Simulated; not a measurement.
# Ir wire along [110], 8 atoms a period: bands by functional and under strain

Wanted: the relaxed geometry and the bands of the Ir wire along [110], 8 atoms a period.

Method: DFT PBE, plane waves, PAW; relaxation of a wire's period, in the first sound run; inputs show where later runs differ.

This is a report of a sequence of runs, with most program output left out.

## (1) The starting structure

The cell holds 8 atoms: 8 Ir. Its edges and angles: a = 10.670 Å, b = 12.273 Å, c = 2.737 Å, α = 90.0°, β = 90.0°, γ = 90.0°. Vacuum lies along a and b. The structure's axis is c.

## (2) The relaxed wire

Band widths follow the bond lengths, so the wire is relaxed first. The atoms and the third cell vector are free; the box across stays fixed as vacuum. Moments are seeded so that a magnetic state can form if it lies lower. A Fermi-Dirac smearing is set since the result may be a metal. The pressure printed is a third of the stress's trace over the whole box, vacuum included; only the stress along the axis is relaxed.

File input.yaml:

```yaml
crystal:
  lattice:
    - [10.67, 0.0, 0.0]
    - [0.0, 12.273, 0.0]
    - [0.0, 0.0, 2.7365032432]
  atoms:
    - { symbol: Ir, position: [0.318650422, 0.277030881, 0.0], spin: 0.8 }
    - { symbol: Ir, position: [0.318650422, 0.500000264, 0.0], spin: 0.8 }
    - { symbol: Ir, position: [0.681349578, 0.277030881, 0.0], spin: 0.8 }
    - { symbol: Ir, position: [0.681349578, 0.500000264, 0.0], spin: 0.8 }
    - { symbol: Ir, position: [0.5, 0.388515573, 0.5], spin: 0.8 }
    - { symbol: Ir, position: [0.5, 0.611484956, 0.5], spin: 0.8 }
    - { symbol: Ir, position: [0.318650422, 0.722969648, 0.0], spin: 0.8 }
    - { symbol: Ir, position: [0.681349578, 0.722969648, 0.0], spin: 0.8 }
magnetization:
  spin_polarized: true
kpoints:
  mp_grid: { grid: [1, 1, 30] }
scf:
  occupations: { method: fermi_dirac, width: 0.05 }
hamiltonian:
  xc: pbe
relax:
  cell: { fix: [a, b, alpha, beta, gamma] }
  max_steps: 60
```

Run with:

```bash
dft run input.yaml --threads 8 --pin off --max-ram 16384MiB --backend cpu --events-out ev --progress --plain --runs-dir out
```

Wall time 2 min (8 threads of Arm Neoverse V1, shared host); peak memory 1.8 GiB; 15 min of CPU time.

Step by step:

```csv
step,energy less that of the first step (eV),largest force component (eV/Å),pressure (GPa),volume (Å³)
1,0.0000,2.1991,-8.88,358.35
2,-1.7243,0.9962,2.41,342.20
3,-2.1548,0.4944,-0.85,341.27
4,-2.2566,0.1872,-0.38,340.53
5,-2.2701,0.0361,-0.05,341.99
6,-2.2706,0.0266,0.06,342.31
7,-2.2708,0.0013,-0.04,342.49
8*,-2.2671,0.0013,-0.03,342.49
```

Relaxation steps marked * repeat the geometry before them on a plane-wave basis chosen anew for their cell, so energy and pressure can jump there.

Forces are held to the 8 operations that the run works with; a distortion that breaks them can't arise in this run.

```csv
cell as run,before,after,change
c (Å),2.737,2.615,-4.4 %
```

The atoms that moved most (Å, along periodic axes as changes of fractional coordinates times the final cell, across vacuum about the mean position):

```csv
atom,dx,dy,dz,length
Ir7,-0.207,-0.322,0.000,0.383
Ir8,0.207,-0.322,0.000,0.383
Ir1,-0.207,0.322,0.000,0.383
Ir3,0.207,0.322,0.000,0.383
Ir5,0.000,-0.234,0.000,0.234
Ir6,0.000,0.234,0.000,0.234
Ir2,0.194,0.000,0.000,0.194
Ir4,-0.194,0.000,0.000,0.194
```

Numbers from this step:

* energy at zero smearing: -95470.7538 eV
* cell length along the wire: 2.615 Å

The cell's length comes to 2.615 Å with no moment.

## (3) Bands of the perfect wire

This step: DFT PBE, plane waves, PAW; channels and complex bands of a perfect wire.

At the relaxed period the Bloch states of the perfect wire are found at each energy: those that move forward count the open channels, and those that decay describe how a disturbance dies away inside the wire itself. An energy step of 0.035 eV is under the 0.039 eV that the program asks for its thermal average at 300 K.

File input.yaml:

```yaml
crystal:
  lattice:
    - [10.67, 0.0, 0.0]
    - [0.0, 12.273, 0.0]
    - [0.0, 0.0, 2.6153304111]
  atoms:
    - { symbol: Ir, position: [0.2992048, 0.303298976, 0.0] }
    - { symbol: Ir, position: [0.336809607, 0.5, 0.0] }
    - { symbol: Ir, position: [0.7007952, 0.303298976, 0.0] }
    - { symbol: Ir, position: [0.663190393, 0.5, 0.0] }
    - { symbol: Ir, position: [0.5, 0.369449281, 0.5] }
    - { symbol: Ir, position: [0.5, 0.630550719, 0.5] }
    - { symbol: Ir, position: [0.2992048, 0.696701024, 0.0] }
    - { symbol: Ir, position: [0.7007952, 0.696701024, 0.0] }
kpoints:
  mp_grid: { grid: [1, 1, 31] }
  band_path: { path: ["Γ", Z], npoints: 50 }
scf:
  occupations: { method: fermi_dirac, width: 0.05 }
hamiltonian:
  xc: pbe
output:
  transmission:
    e_range: [-2, 2]
    de: 0.035
    kmesh: [1, 1]
    reduced_basis: true
    leads: [[0, 0]]
  dos: { e_range: [-5, 4] }
  write_potential: true
  write_density: true
  volumetric_format: npy
  elf: true
```

Wall time 14 min (8 threads); peak memory 4.9 GiB; 81 min of CPU time.

This step gave:

```yaml
energy_at_zero_smearing: -95470.7526 eV
channels_at_the_energy_nearest_the_fermi_level_one_spin: 13
conductance_of_the_lead_as_this_run_defines_it: 12.86 G₀
band_gap: 0 eV
```

Open channels of the lead, one spin against energy, zero at the Fermi level:

```csv
energy (eV),"open channels of the lead, one spin"
-2.000,14
-1.790,8
-1.615,11
-1.405,14
-1.195,10
-0.985,13
-0.810,12
-0.600,13
-0.390,12
-0.215,10
-0.005,13
0.205,13
0.415,12
0.590,7
0.800,11
1.010,10
1.185,10
1.395,9
1.605,10
1.815,9
```

The slowest values at each energy, most degenerate partners merged, listed up to 1.5 1/Å. Im kz of the slowest decaying states against energy, zero at the Fermi level:

```csv
energy (eV),decay 1 (Å⁻¹),decay 2 (Å⁻¹),decay 3 (Å⁻¹),decay 4 (Å⁻¹)
-2.000,0.0899,0.101,0.143,0.180
-1.790,0.0626,0.0799,0.113,0.117
-1.615,0.0312,0.0761,0.126,0.127
-1.405,0.0757,0.143,0.193,0.221
-1.195,0.0387,0.0529,0.0842,0.188
-0.985,0.0121,0.160,0.185,0.225
-0.810,0.0699,0.106,0.113,0.155
-0.600,0.0676,0.0770,0.110,0.112
-0.390,0.0446,0.0487,0.129,0.133
-0.215,0.0211,0.0357,0.0940,0.109
-0.005,0.0739,0.103,0.106,0.134
0.205,0.0464,0.103,0.128,0.149
0.415,0.0727,0.0923,0.149,0.165
0.590,0.0379,0.0404,0.0707,0.0973
0.800,0.0675,0.0886,0.0915,0.131
1.010,0.0722,0.0728,0.0900,0.114
1.185,0.0377,0.0843,0.120,0.150
1.395,0.0347,0.0415,0.170,0.189
1.605,0.0678,0.0786,0.170,0.196
1.815,0.0170,0.0636,0.0965,0.149
```

Electronic bands along the path, in eV, zero at the Fermi level:

```csv
point,band 65,band 66,band 67,band 68,band 69,band 70,band 71,band 72
Γ,-0.42,-0.35,-0.17,-0.08,0.06,0.10,0.33,0.55
halfway,-1.00,-1.00,-0.74,-0.57,-0.50,0.01,0.03,0.12
Z,-0.13,0.42,0.51,0.64,0.77,1.18,1.81,1.98
```

Electrostatic potential energy in the ca plane at fractional y = 0.303, with atoms of Ir within 0.2 Å of it. With pseudopotentials it is smooth inside the atoms' cores, unlike the true potential.

Ten even steps from '0' (-65 eV) to '9' (10 eV), each cell a mean:
```
99999999999999
99999999999999
99999999999999
99999999999999
88889999999888
23457899987543
00024788874200
00024788874200
33467899987643
88889999999888
99998877788999
99987655567899
99988766678899
99998888888999
66788999998876
11246889886421
00014788874100
00135789875310
55678999998765
99999999999999
99999999999999
99999999999999
99999999999999
99999999999999
```
Columns run along c (2.6 Å; values clipped at the 3rd and 97th percentile), rows up along a (10.7 Å). Atoms in or near the plane, at fractional coordinates: Ir at (0.00, 0.30), Ir at (0.00, 0.70).

ELF in the ca plane at fractional y = 0.303, with atoms of Ir within 0.2 Å of it. It is the smooth field of the valence electrons, not physical close to the nuclei.

Ten even steps from '_' (0.00) to '@' (0.66), each cell a mean:
```
____________________________
____________________________
..............::............
::::::::::----------::::::::
====------==++++++==------==
@@%%%%**====++++++====**%%%%
##%%@@@@##++==++==++##@@@@%%
##%%@@@@##==========##@@@@%%
%%%%##**==============**##%%
==++++++++==========++++++++
============================
==------==**##%%##**==------
====----==++**##**++==----==
==++++++==============++++++
++++++++==============++++++
@@@@@@##++==========++##@@@@
++##@@@@##====++====##@@@@##
@@@@@@%%**==++++++==**%%@@@@
****++======++++++======++**
::::::------======------::::
......::::::::::::::::::....
________..............______
____________________________
____________________________
```
Columns run along c (2.6 Å), rows up along a (10.7 Å). Atoms in or near the plane, at fractional coordinates: Ir at (0.00, 0.30), Ir at (0.00, 0.70).

Valence density in the ca plane at fractional y = 0.303, with atoms of Ir within 0.2 Å of it. It is the smooth field of the valence electrons, not physical close to the nuclei.

Ten even steps from '0' (0.0 e/Å³) to '9' (9.0 e/Å³), each cell a mean:
```
00000000000000
00000000000000
00000000000000
00000000000000
00000000000000
44310000000134
99752100012579
99742100012479
33210000000123
00000000000000
00000000000000
00000112110000
00000111110000
00000000000000
11100000000011
66421000001246
99852100012589
87531000001357
21100000000011
00000000000000
00000000000000
00000000000000
00000000000000
00000000000000
```
Columns run along c (2.6 Å), rows up along a (10.7 Å). Atoms in or near the plane, at fractional coordinates: Ir at (0.00, 0.30), Ir at (0.00, 0.70).

By hand: the program gives 7.6063 × 10^14 S/m² over the cell's cross-section of 130.95 Å² = 1.310 × 10^-18 m², so one cell conducts 9.961 × 10^-4 S. Divided by G0 = 2e²/h = 7.748 × 10^-5 S this is 12.9 G0, a resistance of 1.00 kΩ.

At the computed energy nearest the Fermi level there are 13 channels a spin, and the thermal average gives 12.9 G₀.

## (4) Another level of theory, level LDA, cutoff 420 eV

This step: DFT LDA, plane waves, PAW; bands of a perfect wire at the PBE geometry.

The atoms stay at the PBE geometry and the functional changes. At fixed atoms LDA and the gradient-corrected functionals usually give like bands; this run checks that. Against the first PBE run of this kind, the mesh along the wire has 23 points against 31.

input.yaml, the sections that differ from step 3:

```yaml
kpoints:
  mp_grid: { grid: [1, 1, 23] }
  band_path: { path: ["Γ", Z], npoints: 50 }
hamiltonian:
  xc: lda
# crystal, scf: as in step 3
# output: removed
```

It took 11 s on 8 threads; peak memory 1.5 GiB.

This step gave:

```yaml
energy_at_zero_smearing: -93292.7710 eV
```

Electronic bands along the path, in eV, zero at the Fermi level:

```csv
point,band 65,band 66,band 67,band 68,band 69,band 70,band 71,band 72
Γ,-0.42,-0.35,-0.17,-0.08,0.06,0.09,0.33,0.56
halfway,-1.00,-0.99,-0.75,-0.57,-0.48,0.00,0.03,0.12
Z,-0.13,0.43,0.50,0.63,0.75,1.16,1.82,1.96
```

Bands cross the Fermi level, as under PBE at the relaxed period.

## (5) Levels at the same atoms, level PBEsol, cutoff 420 eV

This step: DFT PBEsol, plane waves, PAW; bands of a perfect wire at the PBE geometry.

input.yaml, as its differences from that of step 4:

```diff
@@ -20,2 +20,2 @@
 hamiltonian:
-  xc: lda
+  xc: pbesol
```

The job ended after 11 s (8 threads; peak memory 1.5 GiB).

The electronic bands at the labelled points (eV, zero at the Fermi level):

```csv
point,band 65,band 66,band 67,band 68,band 69,band 70,band 71,band 72
Γ,-0.42,-0.35,-0.16,-0.08,0.06,0.09,0.33,0.56
halfway,-1.00,-1.00,-0.74,-0.57,-0.49,0.01,0.03,0.12
Z,-0.13,0.42,0.51,0.63,0.76,1.17,1.77,1.97
```

Bands cross the Fermi level, as under PBE at the relaxed period.

## (6) Levels at the same atoms, level r2SCAN, cutoff 500 eV

This step: DFT r2SCAN, plane waves, PAW; bands of a perfect wire at the PBE geometry.

The atoms stay at the PBE geometry and the functional changes. r2SCAN also reads the kinetic-energy density; it often gives larger moments and wider gaps than PBE, at a higher cost. Against the first PBE run of this kind, the cutoff is 500 eV against 420 and the mesh along the wire has 23 points against 31.

input.yaml, as its differences from that of step 5:

```diff
@@ -20,2 +20,2 @@
 hamiltonian:
-  xc: pbesol
+  xc: r2scan
```

The job ended after 20 s (8 threads; peak memory 2.3 GiB).

Bands cross the Fermi level, as under PBE at the relaxed period.

## (7) With spin-orbit coupling

This step: DFT PBE, plane waves, fully relativistic PAW; bands of a perfect wire with spin-orbit coupling.

Spin-orbit coupling mixes the spins and splits bands that cross or touch without it, so it can open or close channels. Fully relativistic datasets take the place of the scalar ones. Against the first PBE run of this kind, the mesh along the wire has 20 points against 31.

input.yaml, as its differences from that of step 6:

```diff
@@ -15,3 +15,3 @@
 kpoints:
-  mp_grid: { grid: [1, 1, 23] }
+  mp_grid: { grid: [1, 1, 20] }
   band_path: { path: ["Γ", Z], npoints: 50 }
@@ -20,2 +20,6 @@
 hamiltonian:
-  xc: r2scan
+  xc: pbe
+  pseudopotentials: { kind: paw_fr }
+magnetization:
+  noncollinear: true
+  spin_orbit: true
```

Wall time 3.3 min (8 threads); peak memory 6.3 GiB; 27 min of CPU time.

Numbers from this step:

```yaml
energy_at_zero_smearing: -95725.9220 eV
```

The electronic bands at the labelled points (eV, zero at the Fermi level):

```csv
point,band 131,band 132,band 135,band 136,band 137,band 138,band 139,band 140
Γ,-0.28,-0.28,-0.09,-0.09,0.05,0.05,0.09,0.09
halfway,-0.96,-0.96,-0.54,-0.54,-0.41,-0.41,0.00,0.00
Z,0.32,0.32,0.79,0.79,0.80,0.80,1.14,1.14
```

Bands cross the Fermi level, as under PBE at the relaxed period, with no moment.

## (8) At a strained period, period over the relaxed period 1.06, k-mesh 1×1×22

This step: DFT PBE, plane waves, PAW; relaxation at a fixed period.

The period is set to 1.06 times the relaxed one and the atoms relax within it: strain changes bond lengths and angles, which shifts the bands against each other. Against the first PBE run of this kind, the mesh along the wire has 22 points against 31.

The cell differs from the one that the last finished run ended in (c 2.615 → 2.772 Å).

File input.yaml:

```yaml
crystal:
  lattice:
    - [10.67, 0.0, 0.0]
    - [0.0, 12.273, 0.0]
    - [0.0, 0.0, 2.7722502358]
  atoms:
    - { symbol: Ir, position: [0.2992048, 0.303298976, 0.0], spin: 0.8 }
    - { symbol: Ir, position: [0.336809607, 0.5, 0.0], spin: 0.8 }
    - { symbol: Ir, position: [0.7007952, 0.303298976, 0.0], spin: 0.8 }
    - { symbol: Ir, position: [0.663190393, 0.5, 0.0], spin: 0.8 }
    - { symbol: Ir, position: [0.5, 0.369449281, 0.5], spin: 0.8 }
    - { symbol: Ir, position: [0.5, 0.630550719, 0.5], spin: 0.8 }
    - { symbol: Ir, position: [0.2992048, 0.696701024, 0.0], spin: 0.8 }
    - { symbol: Ir, position: [0.7007952, 0.696701024, 0.0], spin: 0.8 }
magnetization:
  spin_polarized: true
kpoints:
  mp_grid: { grid: [1, 1, 22] }
  band_path: { path: ["Γ", Z], npoints: 50 }
scf:
  occupations: { method: fermi_dirac, width: 0.05 }
hamiltonian:
  xc: pbe
relax:
  max_steps: 40
  f_tol: 0.02
output:
  stress: true
```

Elapsed: 74 s, on 8 threads; peak memory 2.2 GiB.

[end of part 1 of 2]

[Logs are printed without paths, hosts, clocks, repeated set-up lines and the standing remarks that a program may print on its own settings, such as how far it seeks lower states.]

[Hosts, paths, dates, database ids (printed as entryN), source tags and the programs' standing remarks are cut or masked in the printed files.]
